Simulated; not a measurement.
```cif
data_hf2cs2
_symmetry_space_group_name_H-M 'P 1'
_symmetry_Int_Tables_number 1
_cell_length_a 3.4166
_cell_length_b 3.4166
_cell_length_c 40.3054
_cell_angle_alpha 90.000
_cell_angle_beta 90.000
_cell_angle_gamma 120.000
_cell_volume 407.47
loop_
_atom_site_label
_atom_site_type_symbol
_atom_site_fract_x
_atom_site_fract_y
_atom_site_fract_z
_atom_site_occupancy
S1 S 0.33333 0.66667 0.21089 1
Hf2 Hf 0.66667 0.33333 0.24952 1
C3 C 0.00000 0.00000 0.28218 1
Hf4 Hf 0.33333 0.66667 0.31479 1
S5 S 0.66667 0.33333 0.35338 1
S6 S 0.66667 0.33333 0.43569 1
Hf7 Hf 0.00000 0.00000 0.47416 1
C8 C 0.33333 0.66667 0.50678 1
Hf9 Hf 0.66667 0.33333 0.53936 1
S10 S 0.00000 0.00000 0.57788 1
S11 S 0.33333 0.66667 0.64669 1
Hf12 Hf 0.66667 0.33333 0.68528 1
C13 C 0.00000 0.00000 0.71785 1
Hf14 Hf 0.33333 0.66667 0.75051 1
S15 S 0.66667 0.33333 0.78911 1
_calc_subject 'Simulated STM of Hf2CS2 MXene, 3 layers, AB'
_calc_method 'plane-wave DFT, PBE-D4, built-in PAW; Tersoff-Hamann images (and 1 further level or step)'
_calc_program 'unnamed code'
_calc_settings_of_one_run 'cutoff 420 eV, 24×24×1 k-mesh, Fermi-Dirac occupations, smearing width 0.05 eV, surface Hf2CS2 MXene, 3 layers, AB, biases (-0.8, -2, -3, 0.8, 2, 3) V, heights (3, 5) Å'
_calc_cost '4 runs, 20 min in all on 4 threads of Arm Neoverse V1, shared host (the runs of this entry)'
_calc_notes 'The program’s warnings: published levels not confirmed and xc potential rough in thin density. The main runs have no spin polarisation; a magnetic state could lie lower and would change these results. Spin-orbit coupling is left out, which matters for the bands of elements this heavy. The MXene’s terminations sit over the metal atoms of its far layer; the site over carbon or nitrogen, which some compounds prefer, was not run.'
_calc_work_function '6.13 eV'
_calc_filled_states_sample_bias_minus_0p8_v_setpoint_the_mean_density_at_3_a 'corrugation 0.36 Å, highest over S'
_calc_filled_states_sample_bias_minus_0p8_v_setpoint_the_mean_density_at_5_a 'corrugation 0.057 Å, highest over S'
_calc_filled_states_sample_bias_minus_2_v_setpoint_the_mean_density_at_3_a 'corrugation 0.51 Å, highest over S'
_calc_filled_states_sample_bias_minus_2_v_setpoint_the_mean_density_at_5_a 'corrugation 0.11 Å, highest over S'
_calc_filled_states_sample_bias_minus_3_v_setpoint_the_mean_density_at_3_a 'corrugation 0.45 Å, highest over S'
_calc_filled_states_sample_bias_minus_3_v_setpoint_the_mean_density_at_5_a 'corrugation 0.11 Å, highest over S'
_calc_empty_states_sample_bias_plus_0p8_v_setpoint_the_mean_density_at_3_a 'corrugation 0.55 Å, highest over S'
_calc_empty_states_sample_bias_plus_0p8_v_setpoint_the_mean_density_at_5_a 'corrugation 0.13 Å, highest over S'
_calc_empty_states_sample_bias_plus_2_v_setpoint_the_mean_density_at_3_a 'corrugation 0.44 Å, highest over S'
_calc_empty_states_sample_bias_plus_2_v_setpoint_the_mean_density_at_5_a 'corrugation 0.077 Å, highest over S'
_calc_empty_states_sample_bias_plus_3_v_setpoint_the_mean_density_at_3_a 'corrugation 0.33 Å, highest over S'
_calc_empty_states_sample_bias_plus_3_v_setpoint_the_mean_density_at_5_a 'corrugation 0.040 Å, highest over S'
```

[Logs are printed without paths, hosts, clocks, repeated set-up lines and the standing remarks that a program may print on its own settings, such as how far it seeks lower states.]

[Hosts, paths, dates, database ids (printed as entryN), source tags and the programs' standing remarks are cut or masked in the printed files.]
